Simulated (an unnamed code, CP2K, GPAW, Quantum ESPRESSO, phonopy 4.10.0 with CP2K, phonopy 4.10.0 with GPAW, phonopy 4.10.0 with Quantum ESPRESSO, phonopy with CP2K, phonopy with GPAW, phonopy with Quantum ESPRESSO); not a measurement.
# GeTe3Pb (Pm-3m): zone-centre modes from displaced atoms

Wanted: relaxed cell and Γ modes of GeTe3Pb (Pm-3m), from more than one program.

Program: the unnamed code. Level of theory: DFT LDA, scalar-relativistic, plane waves, PAW (first level). Results are calculated unless marked as measured.

The structure was built from a prototype and need not be the compound's stable phase.

### 1. Starting point

It takes space group Pm-3m (No. 221, cubic). The conventional cell has a = 5.316 Å, b = 5.316 Å, c = 5.316 Å, α = 90.00°, β = 90.00°, γ = 90.00°. Pb has 12 Te at 3.76 Å nearest. Nearest to Ge lie 6 Te at 2.66 Å. Nearest to Te lie 2 Ge at 2.66 Å. Farther neighbours and most contacts between anions are not listed.

### 2. A probe with smearing

A cheap run with smearing and empty bands tells whether the crystal has a gap, which sets the smearing width and the k meshes later on.

Contents of input.yaml:

```yaml
crystal:
  lattice:
    - [5.3156, 0.0, 0.0]
    - [0.0, 5.3156, 0.0]
    - [0.0, 0.0, 5.3156]
  atoms:
    - { symbol: Pb, position: [0.0, 0.0, 0.0] }
    - { symbol: Ge, position: [0.5, 0.5, 0.5] }
    - { symbol: Te, position: [0.5, 0.5, 0.0] }
    - { symbol: Te, position: [0.5, 0.0, 0.5] }
    - { symbol: Te, position: [0.0, 0.5, 0.5] }
kpoints:
  mp_grid: { grid: [4, 4, 4] }
hamiltonian:
  xc: lda
scf:
  occupations: { method: gaussian, width: 0.1 }
output:
  forces: true
  stress: true
  eigenvalues: true
```

Run with:

```console
dft run input.yaml --threads 2 --pin off --max-ram 5120MiB --backend cpu --events-out ev --progress --plain --runs-dir out
```

The runs that follow: relaxing the cell and atoms; tight relaxation; reference phonons by linear response; displaced cells, Quantum ESPRESSO LDA; force constants by phonopy, Quantum ESPRESSO LDA; side by side: unnamed-code LDA and Quantum ESPRESSO LDA GBRV ultrasoft 45; displaced cells, CP2K LDA DZVP-MOLOPT-SR-GTH; force constants by phonopy, CP2K LDA DZVP-MOLOPT-SR-GTH; the two compared: unnamed-code LDA and CP2K LDA DZVP-MOLOPT-SR-GTH 400; forces on displaced atoms, GPAW LDA szp(dzp); from forces to phonons, GPAW LDA szp(dzp); side by side: unnamed-code LDA and GPAW LDA szp(dzp); all levels side by side. Settings of the main run: cutoff 420 eV, 6×6×6 k-mesh, Fermi-Dirac occupations, smearing width 0.1 eV.

What does the calculation give for the highest and lowest optical mode, unnamed-code LDA?

With unnamed-code LDA the optical modes of GeTe3Pb at the zone centre run from 71i to 181 cm⁻¹, so the structure is a saddle point at this level. In the first level's cell, Quantum ESPRESSO LDA GBRV ultrasoft 45 misses unnamed-code LDA by 1.4 %, and GPAW LDA szp(dzp), the farthest, misses it by 9.1 % of its highest frequency (root mean square). Of the further levels Quantum ESPRESSO LDA GBRV ultrasoft 45 and CP2K LDA DZVP-MOLOPT-SR-GTH 400 stand closest, 3.8 % apart by the same measure.

* volume per atom: 30.1 Å³
* highest and lowest optical mode, unnamed-code LDA: 181 and -71 cm⁻¹
* highest and lowest optical mode, Quantum ESPRESSO LDA GBRV ultrasoft 45: 184 and -73 cm⁻¹
* highest and lowest optical mode, CP2K LDA DZVP-MOLOPT-SR-GTH 400: 171 and -75 cm⁻¹
* highest and lowest optical mode, GPAW LDA szp(dzp): 214 and -76 cm⁻¹
* highest optical zone-centre mode (no LO-TO term) (first level): 180.9 cm⁻¹

Imaginary modes count as negative numbers here; near zero a small change of the force constants moves a frequency far, so these shares overstate differences in soft modes and another measure could rank the levels otherwise. Every level has imaginary modes at the zone centre, so this structure is a saddle point. These are harmonic frequencies at zero temperature: anharmonic shifts and linewidths and thermal expansion are left out. Spin-orbit coupling is left out, which can matter for the heavy elements here. The functional closes or nearly closes the gap here, so the crystal was run with smearing as for a metal, whatever it is in nature. The structure is a hypothetical one, built on a prototype. The electrons are smeared by 0.0999611 and 0.1 eV in the forces, which acts like an electron temperature; in a metal or semimetal, modes can move by several per cent with it and with the k mesh.

Measured cost of this study's runs, whether or not they are used above (LDA, GeTe3Pb, 5 atoms), on shared hosts:

| program | run | k-mesh | cutoff | basis | supercell | hardware | runs | wall time |
| --- | --- | --- | --- | --- | --- | --- | --- | --- |
| unnamed code | SCF | 4×4×4 | 420 eV | – | – | 2 threads of Arm Neoverse V1 | 1 | 2.3 s |
| unnamed code | cell relaxation | 6×6×6 | 420 eV | – | – | 2 threads of Arm Neoverse V1 | 2 | 13 to 14 s each |
| unnamed code | DFPT phonons | 6×6×6 | 420 eV | – | – | 2 threads of Arm Neoverse V1 | 1 | 2 min |

[Host names and launcher messages were left out of these logs when they were recorded.]

[Logs are printed without paths, hosts, clocks, repeated set-up lines and the standing remarks that a program may print on its own settings, such as how far it seeks lower states.]

[Hosts, paths, dates, database ids (printed as entryN), source tags and the programs' standing remarks are cut or masked in the printed files.]

[This study's Quantum ESPRESSO runs used version 7.5.]
